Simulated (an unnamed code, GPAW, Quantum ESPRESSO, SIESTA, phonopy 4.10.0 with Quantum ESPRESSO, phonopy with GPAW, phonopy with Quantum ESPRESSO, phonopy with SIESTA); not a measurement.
# SrBe (Pm-3m): zone-centre modes from displaced atoms

Is this structure of SrBe (Pm-3m) stable at the zone centre, and do the programs agree?

Program: Quantum ESPRESSO 7.5. Level of theory: DFT LDA, scalar-relativistic, plane waves, JTH PAW pseudopotentials (first level). Results are calculated unless marked as measured.

The structure was built from a prototype and need not be the compound's stable phase.

## (1) The structure

It takes space group Pm-3m (No. 221, cubic). The conventional cell has a = 3.690 Å, b = 3.690 Å, c = 3.690 Å, α = 90.00°, β = 90.00°, γ = 90.00°. Nearest to Sr lie 8 Be at 3.20 Å. Be has 8 Sr at 3.20 Å nearest. Farther neighbours are not listed.

## (2) A probe with smearing

A cheap run with smearing and empty bands tells whether the crystal has a gap, which sets the smearing width and the k meshes later on.

This step: DFT LDA, scalar-relativistic, plane waves, PAW; PAW set soft_1 (unnamed code).

input.yaml

```yaml
crystal:
  lattice:
    - [3.68962, 0.0, 0.0]
    - [0.0, 3.68962, 0.0]
    - [0.0, 0.0, 3.68962]
  atoms:
    - { symbol: Sr, position: [0.5, 0.5, 0.5] }
    - { symbol: Be, position: [0.0, 0.0, 0.0] }
kpoints:
  mp_grid: { grid: [6, 6, 6] }
hamiltonian:
  xc: lda
  pseudopotentials: { kind: paw, paw: { folder: soft_1 }, xc_functional: pbe }
scf:
  occupations: { method: gaussian, width: 0.1 }
output:
  forces: true
  stress: true
  eigenvalues: true
```

Run with:

```sh
$ dft run input.yaml --threads 4 --pin off --max-ram 9216MiB --backend cpu --events-out ev --progress --plain --runs-dir out
```

Numbers of over 12 decimals in the logs are rounded to 6 here.

Output:

```text
Engine: dft, x86_64-unknown-linux-gnu
Pseudopotentials: kind: paw
Pseudopotential: Sr, paw, valence charge 10, recommended cutoff 420 eV (normal), soft_1/Sr.paw
Pseudopotential: Be, paw, valence charge 2, recommended cutoff 420 eV (normal), soft_1/Be.paw
Functional definition: SPW92
  exchange = slater_x
  correlation = pw_c
Crystal: 2 atoms, lattice volume = 50.228 Å³
Basis set: ecut = 420 eV, 1021 PW (Γ)
Bands: 10, of which v1, the nominal top of the filled ones, is band 6 counted from 1 (5 counted from 0)
Symmetry: 48 space group operations
Space group: Pm-3m (ITA 221), of the structure as read, at distance tolerance 3.7e-5 Å
k-points: 20 of 216
Non-local potential: Sr, projectors of the file, l = 0: 3, l = 1: 2, l = 2: 2
Non-local potential: Be, projectors of the file, l = 0: 2, l = 1: 2, l = 2: 1
PAW form: soft (Blöchl's): semilocal exchange-correlation on the pseudo side does not see the compensation charge
[...]
E_smearing   = -0.003095  (= −TS)
  E_closure    = 0.000000  (closes the sum)
  Σ components = -3531.485358   (vs F -3531.485358, Δ=0.00e0)
--- Forces (eV/Å), atoms counted from 1 ---
  atom   1  Sr     0.00000000     0.00000000     0.00000000
  atom   2  Be    -0.00000000    -0.00000000     0.00000000
  max |Σ_I F_I| component: 7.68e-31 eV/Å
--- Stress (GPa, compression-positive) ---
       -1.147797      -0.000000       0.000000
       -0.000000      -1.147797       0.000000
        0.000000       0.000000      -1.147797
  P = ⅓ Tr σ = -1.1478 GPa (-11.478 kbar)
--- Band table (eV; the first three rows and the last of 20) ---
  k-point 0: bands = ["-28.6640", "-10.5487", "-10.5487", "-10.5487", "1.1539", "7.6267", "7.6267", "9.8632", "9.8632", "9.8632"]
  k-point 1: bands = ["-28.6555", "-10.6765", "-10.5368", "-10.5368", "1.5232", "7.0720", "7.8150", "9.4358", "9.4358", "10.2044"]
  k-point 2: bands = ["-28.6385", "-10.9200", "-10.5127", "-10.5127", "2.5105", "5.5653", "8.2711", "8.7781", "8.7781", "11.8523"]
  k-point 19: bands = ["-28.5651", "-10.8809", "-10.8809", "-10.8809", "5.2658", "5.2658", "5.2658", "6.7286", "12.2742", "12.2742"]
[key lines of the parts left out:]
SCF converged after 6 iterations
Free energy (F): -3531.485358 eV
Fermi energy:    6.235547 eV
```

Elapsed: 0.53 s, on 4 threads of Intel Xeon at 2.70GHz, shared host; peak memory 0.29 GiB.

Numbers from this step:

```yaml
pressure: -1.148 GPa
volume_per_atom: 25.11 Å³
gap_on_the_k_mesh: 0 eV
```

No gap opens on this mesh, so smearing is kept; the start stands at -1.1 GPa.

## (3) The level's own cell, Quantum ESPRESSO LDA

A level has its own equilibrium cell, which is sought here; levels that aren't relaxed below take the first one's cell. Plane waves with JTH PAW potentials: the basis doesn't move with the atoms and converges with the cutoff.

This step: DFT LDA, scalar-relativistic, plane waves, JTH PAW pseudopotentials (Quantum ESPRESSO 7.5).

relax.py

```python
import os
import numpy as np
from ase.io import read, write
from ase.calculators.espresso import Espresso, EspressoProfile
from ase.constraints import FixSymmetry
from ase.optimize import BFGS
from ase.filters import FrechetCellFilter

def calculator(label):
    return Espresso(profile=EspressoProfile(command='mpirun -n 4 pw.x -nk 4', pseudo_dir=os.path.abspath('pseudo')), directory=label,
                    pseudopotentials={'Sr': 'Sr.upf', 'Be': 'Be.upf'}, kpts=(12, 12, 12),
                    input_data=dict(ecutwfc=68.0, ecutrho=340.0, occupations='smearing', smearing='fd', degauss=0.00735, conv_thr=1e-10,
                                    mixing_beta=0.7, electron_maxstep=200, tprnfor=True, tstress=True))

atoms = read('POSCAR')
atoms.set_constraint(FixSymmetry(atoms, symprec=1e-3))
atoms.calc = calculator('relax')
opt = BFGS(FrechetCellFilter(atoms), trajectory='relax.traj')
if not opt.run(fmax=0.002, steps=80):
    raise RuntimeError('relaxation not converged')
print('cell', atoms.cell.cellpar().round(4), 'volume per atom', round(atoms.get_volume() / len(atoms), 4))
```

POSCAR

```
Sr Be
 1.0000000000000000
     3.6896200000000001    0.0000000000000000    0.0000000000000000
     0.0000000000000000    3.6896200000000001    0.0000000000000000
     0.0000000000000000    0.0000000000000000    3.6896200000000001
 Sr  Be 
   1   1
Direct
  0.5000000000000000  0.5000000000000000  0.5000000000000000
  0.0000000000000000  0.0000000000000000  0.0000000000000000
```

Run with:

```sh
$ python relax.py
```

Output:

```text
[clock times left out]
Step          Energy          fmax
BFGS:    0    -3835.719099        0.179396
BFGS:    1    -3835.720369        0.160860
BFGS:    2    -3835.725285        0.004665
BFGS:    3    -3835.725301        0.000111
cell [ 3.6453  3.6453  3.6453 90.     90.     90.    ] volume per atom 24.2195
```

The steps of the relaxation:

| step | energy less that of the first step (eV) | volume (Å³) |
| --- | --- | --- |
| 1 | 0.0000 | 50.23 |
| 2 | -0.0013 | 50.04 |
| 3 | -0.0062 | 48.39 |
| 4 | -0.0062 | 48.44 |

| conventional cell, symmetrised | before | after | change |
| --- | --- | --- | --- |
| a (Å) | 3.690 | 3.645 | -1.2 % |
| b (Å) | 3.690 | 3.645 | -1.2 % |
| c (Å) | 3.690 | 3.645 | -1.2 % |
| volume (Å³/atom) | 25.11 | 24.22 | -3.6 % |

Final coordinates:

```
Sr Be
1.0
     3.64529    0.00000    0.00000
     0.00000    3.64529    0.00000
     0.00000    0.00000    3.64529
Sr Be
1 1
Cartesian
  1.8226 1.8226 1.8226
  0.0000 0.0000 0.0000
```

Numbers from this step:

```
volume per atom : 24.22 Å³
```

The cutoff is raised for this step, since the stress converges more slowly than the forces and a low one would shrink the cell.

## (4) Displaced cells, Quantum ESPRESSO LDA (own cell)

At the zone centre all cells move alike, so single atoms of the unit cell are moved, by 0.03 Å along the few directions that symmetry leaves unlike.

forces.py

```python
import os
import numpy as np
from ase.io import read, write
from ase.calculators.espresso import Espresso, EspressoProfile
from glob import glob

def calculator(label):
    return Espresso(profile=EspressoProfile(command='mpirun -n 4 pw.x -nk 4', pseudo_dir=os.path.abspath('pseudo')), directory=label,
                    pseudopotentials={'Sr': 'Sr.upf', 'Be': 'Be.upf'}, kpts=(12, 12, 12),
                    input_data=dict(ecutwfc=50.0, ecutrho=250.0, occupations='smearing', smearing='fd', degauss=0.00735, conv_thr=1e-10,
                                    mixing_beta=0.7, electron_maxstep=200, tprnfor=True, tstress=False))

forces = []
for name in sorted(glob('POSCAR-*')):
    atoms = read(name, format='vasp')
    atoms.calc = calculator(name.replace('POSCAR', 'disp'))
    forces.append(atoms.get_forces())
    print(name, 'energy', round(atoms.get_potential_energy(), 6), 'eV  largest force', round(float(abs(forces[-1]).max()), 5), 'eV/A', flush=True)
np.save('forces.npy', np.array(forces))
```

POSCAR

```
Sr Be
 1.0000000000000000
     3.6452877000000008    0.0000000000000000    0.0000000000000000
     0.0000000000000000    3.6452877000000008    0.0000000000000000
     0.0000000000000000    0.0000000000000000    3.6452877000000008
 Sr  Be 
   1   1
Direct
  0.5000000000000000  0.5000000000000000  0.5000000000000000
  0.0000000000000000  0.0000000000000000  0.0000000000000000
```

displace.py

```python
import phonopy
from phonopy.interface.calculator import read_crystal_structure, write_supercells_with_displacements

cell, info = read_crystal_structure('POSCAR', interface_mode='vasp')
ph = phonopy.Phonopy(cell, supercell_matrix=[1, 1, 1], primitive_matrix='P')
ph.generate_displacements(distance=0.03)
write_supercells_with_displacements('vasp', ph.supercell, ph.supercells_with_displacements)
ph.save('phonopy_disp.yaml')
print(len(ph.supercells_with_displacements), 'displaced supercells of', len(ph.supercell), 'atoms')
```

Run with:

```sh
$ python displace.py
$ python forces.py
```

Output:

```text
POSCAR-001 energy -3835.711434 eV  largest force 0.08361 eV/A
POSCAR-002 energy -3835.711437 eV  largest force 0.0838 eV/A
```

The largest force component is 0.084 eV/Å. The forces are taken at 50 Ry, well under the cutoff of the relaxation, so they carry a larger basis error.

## (5) From forces to phonons, Quantum ESPRESSO LDA (own cell)

Forces over shifts give the constants, symmetry fills in the rest, and the drift of the forces is removed so that the acoustic modes vanish at Γ.

phonons.py

```python
import numpy as np
import phonopy

ph = phonopy.load('phonopy_disp.yaml', produce_fc=False, is_nac=False)
f = np.load('forces.npy')
ph.forces = f - f.mean(axis=1, keepdims=True)
ph.produce_force_constants()
ph.symmetrize_force_constants()
ph.run_qpoints([[0, 0, 0]])
print('THz', np.round(ph.qpoints.frequencies[0], 3))
ph.set_irreps([0, 0, 0], degeneracy_tolerance=0.05)
ph.show_irreps()
```

Run with:

```sh
$ python phonons.py
```

Output:

```text
THz [0.    0.    0.    9.135 9.135 9.135]

-------------------------------
  Irreducible representations
-------------------------------
q-point: [0. 0. 0.]
Point group: m-3m
Point group at q-point: m-3m

Original rotation matrices:

     1         2         3         4         5         6
 --------  --------  --------  --------  --------  --------
  1  0  0  -1  0  0   0 -1  0   0  1  0  -1  0  0   1  0  0
  0  1  0   0 -1  0   1  0  0  -1  0  0   0 -1  0   0  1  0
  0  0  1   0  0 -1   0  0  1   0  0 -1   0  0  1   0  0 -1

     7         8         9        10        11        12
 --------  --------  --------  --------  --------  --------
  0  1  0   0 -1  0   1  0  0  -1  0  0   0 -1  0   0  1  0
 -1  0  0   1  0  0   0 -1  0   0  1  0  -1  0  0   1  0  0
  0  0  1   0  0 -1   0  0 -1   0  0  1   0  0 -1   0  0  1

    13        14        15        16        17        18
 --------  --------  --------  --------  --------  --------
 -1  0  0   1  0  0   0  1  0   0 -1  0   0  0  1   0  0 -1
  0  1  0   0 -1  0   1  0  0  -1  0  0   1  0  0  -1  0  0
  0  0 -1   0  0  1   0  0 -1   0  0  1   0  1  0   0 -1  0

    19        20        21        22        23        24
 --------  --------  --------  --------  --------  --------
  0  0  1   0  0 -1   0  0  1   0  0 -1   0  0  1   0  0 -1
  0 -1  0   0  1  0  -1  0  0   1  0  0   0  1  0   0 -1  0
  1  0  0  -1  0  0   0 -1  0   0  1  0  -1  0  0   1  0  0

    25        26        27        28        29        30
 --------  --------  --------  --------  --------  --------
  0  0 -1   0  0  1   0  0 -1   0  0  1   0  0 -1   0  0  1
  1  0  0  -1  0  0   0 -1  0   0  1  0  -1  0  0   1  0  0
  0 -1  0   0  1  0  -1  0  0   1  0  0   0  1  0   0 -1  0

    31        32        33        34        35        36
 --------  --------  --------  --------  --------  --------
  0  0 -1   0  0  1   0  1  0   0 -1  0   1  0  0  -1  0  0
[...]
37        38        39        40        41        42
 --------  --------  --------  --------  --------  --------
[...]
43        44        45        46        47        48
 --------  --------  --------  --------  --------  --------
[...]
Transformation matrix:

 1.000  0.000  0.000
 0.000  1.000  0.000
 0.000  0.000  1.000

Rotation matrices after transformation matrix:

     E         i        C4        S4       C4^2       sgh
 --------  --------  --------  --------  --------  --------
[...]
C4        S4       C4^2       sgh       C2        sgd
 --------  --------  --------  --------  --------  --------
[...]
C4^2       sgh       C2        sgd       C3        S6
 --------  --------  --------  --------  --------  --------
[...]
C2        sgd       C3        S6        C4        S4
 --------  --------  --------  --------  --------  --------
[...]
C3        S6        C2        sgd       C3        S6
 --------  --------  --------  --------  --------  --------
[...]
C4        S4        C3        S6        C4        S4
 --------  --------  --------  --------  --------  --------
[...]
0  1  0   0 -1  0   0  0  1   0  0 -1   0  0  1   0  0 -1
  1  0  0  -1  0  0   1  0  0  -1  0  0   0 -1  0   0  1  0

    C3        S6        C2        sgd       C3        S6
 --------  --------  --------  --------  --------  --------
  0 -1  0   0  1  0  -1  0  0   1  0  0   0 -1  0   0  1  0
  0  0  1   0  0 -1   0  0  1   0  0 -1   0  0 -1   0  0  1
 -1  0  0   1  0  0   0  1  0   0 -1  0   1  0  0  -1  0  0

    C2        sgd       C3        S6        C4        S4
 --------  --------  --------  --------  --------  --------
 -1  0  0   1  0  0   0  1  0   0 -1  0   1  0  0  -1  0  0
  0  0 -1   0  0  1   0  0 -1   0  0  1   0  0 -1   0  0  1
  0 -1  0   0  1  0  -1  0  0   1  0  0   0  1  0   0 -1  0

Character table:

  1 (  -0.000): T1u
    ( 3,   0.0) ( 3, 180.0) ( 1,   0.0) ( 1, 180.0) ( 1, 180.0) ( 1,   0.0)
    ( 1,   0.0) ( 1, 180.0) ( 1, 180.0) ( 1,   0.0) ( 1, 180.0) ( 1,   0.0)
    ( 1, 180.0) ( 1,   0.0) ( 1, 180.0) ( 1,   0.0) ( 0,   0.0) ( 0,   0.0)
    ( 1, 180.0) ( 1,   0.0) ( 0,   0.0) ( 0,   0.0) ( 1,   0.0) ( 1, 180.0)
    ( 0,   0.0) ( 0,   0.0) ( 1, 180.0) ( 1,   0.0) ( 0,   0.0) ( 0,   0.0)
    ( 1,   0.0) ( 1, 180.0) ( 0,   0.0) ( 0,   0.0) ( 1,   0.0) ( 1, 180.0)
    ( 0,   0.0) ( 0,   0.0) ( 1, 180.0) ( 1,   0.0) ( 0,   0.0) ( 0,   0.0)
    ( 1, 180.0) ( 1,   0.0) ( 0,   0.0) ( 0,   0.0) ( 1,   0.0) ( 1, 180.0)

  4 (   9.135): T1u
    ( 3,   0.0) ( 3, 180.0) ( 1,   0.0) ( 1, 180.0) ( 1, 180.0) ( 1,   0.0)
    ( 1,   0.0) ( 1, 180.0) ( 1, 180.0) ( 1,   0.0) ( 1, 180.0) ( 1,   0.0)
    ( 1, 180.0) ( 1,   0.0) ( 1, 180.0) ( 1,   0.0) ( 0,   0.0) ( 0,   0.0)
    ( 1, 180.0) ( 1,   0.0) ( 0,   0.0) ( 0,   0.0) ( 1,   0.0) ( 1, 180.0)
    ( 0,   0.0) ( 0,   0.0) ( 1, 180.0) ( 1,   0.0) ( 0,   0.0) ( 0,   0.0)
    ( 1,   0.0) ( 1, 180.0) ( 0,   0.0) ( 0,   0.0) ( 1,   0.0) ( 1, 180.0)
    ( 0,   0.0) ( 0,   0.0) ( 1, 180.0) ( 1,   0.0) ( 0,   0.0) ( 0,   0.0)
    ( 1, 180.0) ( 1,   0.0) ( 0,   0.0) ( 0,   0.0) ( 1,   0.0) ( 1, 180.0)
```

Numbers from this step:

```
highest optical zone-centre mode (no LO-TO term) : 304.7 cm⁻¹
lowest optical zone-centre mode                  : 304.7 cm⁻¹
```

No LO-TO term; unit eigenvectors of the mass-weighted matrix. The modes at Γ (shares of kinetic energy by element, %):

| mode | frequency (cm⁻¹) | symmetry | Sr % | Be % |
| --- | --- | --- | --- | --- |
| 1 | 0.0 | T1u | 91 | 9 |
| 2 | 0.0 | T1u | 91 | 9 |
| 3 | 0.0 | T1u | 91 | 9 |
| 4 | 304.7 | T1u | 9 | 91 |
| 5 | 304.7 | T1u | 9 | 91 |
| 6 | 304.7 | T1u | 9 | 91 |

Displacements in mode 5 (304.7 cm⁻¹), the largest set to 1:
```
Sr1  0.00  0.00 -0.10
Be2  0.00  0.00  1.00
```

The lowest optical mode at Γ lies at 305 cm⁻¹.

## (6) The level's own cell, GPAW LDA

A level has its own equilibrium cell, which is sought here; levels that aren't relaxed below take the first one's cell. Plane waves don't move with the atoms and converge with the cutoff; the PAW setups add fixed atomic parts.

This step: DFT LDA, scalar-relativistic, plane waves, GPAW PAW setups (GPAW 26.7.0).

relax.py

```python
import os
import numpy as np
from ase.io import read, write
from gpaw import GPAW, PW, FermiDirac
from ase.constraints import FixSymmetry
from ase.optimize import BFGS
from ase.filters import FrechetCellFilter

def calculator(label):
    return GPAW(mode=PW(850), xc='LDA', kpts={'size': (12, 12, 12), 'gamma': True}, occupations=FermiDirac(0.1),
                convergence={'forces': 1e-4, 'density': 1e-7}, maxiter=200, txt=label + '.txt')

atoms = read('POSCAR')
atoms.set_constraint(FixSymmetry(atoms, symprec=1e-3))
atoms.calc = calculator('relax')
opt = BFGS(FrechetCellFilter(atoms), trajectory='relax.traj')
if not opt.run(fmax=0.002, steps=80):
    raise RuntimeError('relaxation not converged')
print('cell', atoms.cell.cellpar().round(4), 'volume per atom', round(atoms.get_volume() / len(atoms), 4))
```

POSCAR is that of step 4.

Run with:

```sh
$ mpirun -n 4 gpaw python relax.py
```

Output:

```text
[clock times left out]
Step          Energy          fmax
BFGS:    0       -5.091137        0.055198
BFGS:    1       -5.091261        0.049047
BFGS:    2       -5.091730        0.000410
cell [ 3.6582  3.6582  3.6582 90.     90.     90.    ] volume per atom 24.478
cell [ 3.6582  3.6582  3.6582 90.     90.     90.    ] volume per atom 24.478
cell [ 3.6582  3.6582  3.6582 90.     90.     90.    ] volume per atom 24.478
cell [ 3.6582  3.6582  3.6582 90.     90.     90.    ] volume per atom 24.478
```

The steps of the relaxation:

| step | energy less that of the first step (eV) | volume (Å³) |
| --- | --- | --- |
| 1 | 0.0000 | 48.44 |
| 2 | -0.0001 | 48.50 |
| 3 | -0.0006 | 48.96 |

| conventional cell, symmetrised | before | after | change |
| --- | --- | --- | --- |
| a (Å) | 3.645 | 3.658 | +0.4 % |
| b (Å) | 3.645 | 3.658 | +0.4 % |
| c (Å) | 3.645 | 3.658 | +0.4 % |
| volume (Å³/atom) | 24.22 | 24.48 | +1.1 % |

The relaxed structure:

```cif
data_structure
_symmetry_space_group_name_H-M 'P 1'
_symmetry_Int_Tables_number 1
_cell_length_a 3.6582
_cell_length_b 3.6582
_cell_length_c 3.6582
_cell_angle_alpha 90.000
_cell_angle_beta 90.000
_cell_angle_gamma 90.000
_cell_volume 48.96
loop_
_atom_site_label
_atom_site_type_symbol
_atom_site_fract_x
_atom_site_fract_y
_atom_site_fract_z
_atom_site_occupancy
Sr1 Sr 0.50000 0.50000 0.50000 1
Be2 Be 0.00000 0.00000 0.00000 1
```

Worked out from the results:

```
volume per atom : 24.48 Å³
```

Its volume is 1.1 % above that of the first level. The cutoff is raised for this step, since the stress converges more slowly than the forces and a low one would shrink the cell.

## (7) Displaced cells, GPAW LDA (own cell)

forces.py

```python
import os
import numpy as np
from ase.io import read, write
from gpaw import GPAW, PW, FermiDirac
from glob import glob
from ase.parallel import parprint, world

def calculator(label):
    return GPAW(mode=PW(650), xc='LDA', kpts={'size': (12, 12, 12), 'gamma': True}, occupations=FermiDirac(0.1),
                convergence={'forces': 1e-4, 'density': 1e-7}, maxiter=200, txt=label + '.txt')

forces = []
for name in sorted(glob('POSCAR-*')):
    atoms = read(name, format='vasp')
    atoms.calc = calculator(name.replace('POSCAR', 'disp'))
    forces.append(atoms.get_forces())
    parprint(name, 'energy', round(atoms.get_potential_energy(), 6), 'eV  largest force', round(float(abs(forces[-1]).max()), 5), 'eV/A', flush=True)
if world.rank == 0:
    np.save('forces.npy', np.array(forces))
```

POSCAR

```
Sr Be
 1.0000000000000000
     3.6582084000000008    0.0000000000000000    0.0000000000000000
     0.0000000000000000    3.6582084000000008    0.0000000000000000
     0.0000000000000000    0.0000000000000000    3.6582084000000008
 Sr  Be 
   1   1
Direct
  0.5000000000000000  0.5000000000000000  0.5000000000000000
  0.0000000000000000  0.0000000000000000  0.0000000000000000
```

displace.py is that of step 4.

Run with:

```sh
$ python displace.py
$ mpirun -n 4 gpaw python forces.py
```

Output:

```text
POSCAR-001 energy -5.068025 eV  largest force 0.0819 eV/A
POSCAR-002 energy -5.068025 eV  largest force 0.0819 eV/A
```

Numbers from this step:

- net force left over, by displaced cell: 0, 0 eV/Å

The largest force component is 0.082 eV/Å. The forces are taken at 650 eV, well under the cutoff of the relaxation, so they carry a larger basis error.

[end of part 1 of 2]

[Host names and launcher messages were left out of these logs when they were recorded.]

[Logs are printed without paths, hosts, clocks, repeated set-up lines and the standing remarks that a program may print on its own settings, such as how far it seeks lower states.]

[Hosts, paths, dates, database ids (printed as entryN), source tags and the programs' standing remarks are cut or masked in the printed files.]
